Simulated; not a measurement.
# Wurtzite SiC, size series (72 atoms) under strain: runs compared

How stiff is wurtzite SiC, size series (72 atoms), and how do its levels respond to strain?

Computed with an electronic-structure code: Kohn-Sham DFT, PBE, PAW (set soft_2), plane waves.

### 1. The cell as built

The cell holds 72 atoms: 36 Si and 36 C. Cell: a = 9.228 Å, b = 9.228 Å, c = 10.096 Å, α = 90.0°, β = 90.0°, γ = 120.0°. It derives from SiC (wurtzite), repeated 3×3×2. Wurtzite SiC (a = 3.076 Å, c = 5.048 Å), 3 x 3 x 2 conventional cells; every coordinate displaced by a Gaussian of 0.08 Å.

Limits known from the start: Only the Γ point is sampled.

### 2. The reference run

The reference is a single point at the end of the relaxation.

Every strained cell starts from the geometry of this run, and its atoms are relaxed with the cell held.

Its input, with most atom lines left out:

```yaml
crystal:
  lattice:
    - [9.31109, 0.0, 0.0]
    - [-4.65554, 8.06364, 0.0]
    - [0.0, 0.0, 10.10512]
  atoms:
    - { symbol: Si, position: [0.9994, 0.00103, 0.00297] }
    - { symbol: C, position: [0.11051, 0.22325, 0.06377] }
    - { symbol: Si, position: [0.11051, 0.22325, 0.25297] }
    - { symbol: C, position: [0.9994, 0.00103, 0.31377] }
    - { symbol: Si, position: [0.9994, 0.00103, 0.50297] }
    - { symbol: C, position: [0.11051, 0.22325, 0.56377] }
    - { symbol: Si, position: [0.11051, 0.22325, 0.75297] }
    [... atom lines 8 to 72 left out ...]
kpoints:
  mp_grid: { grid: [1, 1, 1] }
hamiltonian:
  xc: pbe
scf:
  occupations: { method: fixed }
output:
  forces: true
  stress: true
  populations: true
  dos:
    method: { smearing: { sigma: 0.08 } }
    de: 0.1
    projected: { site_lists: { C: [C], Si: [Si] } }
  eigenvalues: true
  write_density: true
  write_potential: true
  volumetric_format: npy
  elf: true
```

* free energy per atom: -443.4531 eV/atom
* r.m.s. force component: 1.00e-5 eV/Å
* pressure: -0.0002754 GPa

Filled and empty levels are parted by 2.33 eV at Γ alone; the mesh holds the band edges only if they fold onto it, so the gap at this level can be narrower or closed, while semilocal functionals tend to narrow gaps against experiment.

### 3. The runs

Each row is one run, on 4 threads of Arm Neoverse N1, shared host. The free energy is the program's total, comparable only between runs with the same functional, potentials and atoms.

```csv
run,atoms,outcome,"ionic steps, all passes",free energy (eV),time,host memory (GiB)
Single point at the start,72,converged,-,-31908.558,5.7 s,0.78
Cell and atoms relaxed,72,converged,8,-31928.623,41 s,0.80
Single point at the relaxed geometry,72,converged,-,-31928.623,8.8 s,0.81
Volume -3 %,72,converged,2,-31928.151,12 s,0.81
Volume +3 %,72,converged,2,-31928.194,12 s,0.84
Volume -6 %,72,converged,2,-31926.624,11 s,0.80
Volume +6 %,72,converged,2,-31926.983,13 s,0.84
Volume -10 %,72,converged,2,-31922.655,11 s,0.79
Stretched by 1 % along x,72,converged,2,-31928.504,13 s,0.83
Compressed by 1 % along x,72,converged,3,-31928.500,19 s,0.82
Sheared by 2 % in xy,72,converged,3,-31928.435,19 s,0.83
```

In some runs the program notes that positions were snapped to a detected symmetry and the SCF threshold is loose for the stress.

### 4. Pressure against volume

Atoms are relaxed at each volume, in the scaled cell.

```csv
volume change (%),volume (Å³/atom),energy change (meV/atom),pressure (GPa),largest move on relaxing (Å),bonds,gap (eV)
-10,9.484,82.89,27.41,0.00,144,2.13
-6,9.905,27.76,14.82,0.00,144,2.21
-3,10.221,6.55,6.87,0.00,144,2.27
+0,10.538,0.00,0.00,-,144,2.33
+3,10.854,5.96,-5.93,0.00,144,2.38
+6,11.170,22.78,-11.03,0.00,144,2.43
```

### 5. Uniaxial strain and shear

Stress (GPa, compression positive) less that of the relaxed cell, atoms relaxed:

```csv
strain,xx,yy,zz,xy,energy change (meV/atom)
stretched by 1 % along x,-5.031,-0.904,-0.333,0.000,1.66
compressed by 1 % along x,5.131,1.081,0.437,0.000,1.71
sheared by 2 % in xy,-0.020,0.114,-0.020,-3.934,2.62
```

### 6. Findings

The bulk modulus, from the slope of pressure against ln V over the three points nearest the relaxed volume, is 213 GPa; a quadratic over all points gives a pressure derivative of about 4.1. The gap goes from 2.13 eV at the smallest volume to 2.43 eV at the largest, +1.9 eV per unit of ln V by a straight line, on the run's k-points. In the Cartesian axes of the cell, finite differences give C11 = 508, C12 = 99.2, C13 = 38.5 and C66 = 197 GPa (the shear of 2 % is the engineering strain, εxy = 0.01).

**Limits.** Strains are finite and relaxations stop at the force tolerance of the input, which can leave moduli too stiff; they are those of a static cell at zero temperature. Volumes are changed with the cell's shape held, so in an anisotropic solid the modulus lies over the one under free hydrostatic load. The program notes that the SCF threshold of the relaxations is loose for the stress.

The DFT runs together took 2.8 min of wall time.

[Logs are printed without paths, hosts, clocks, repeated set-up lines and the standing remarks that a program may print on its own settings, such as how far it seeks lower states.]

[Hosts, paths, dates, database ids (printed as entryN), source tags and the programs' standing remarks are cut or masked in the printed files.]
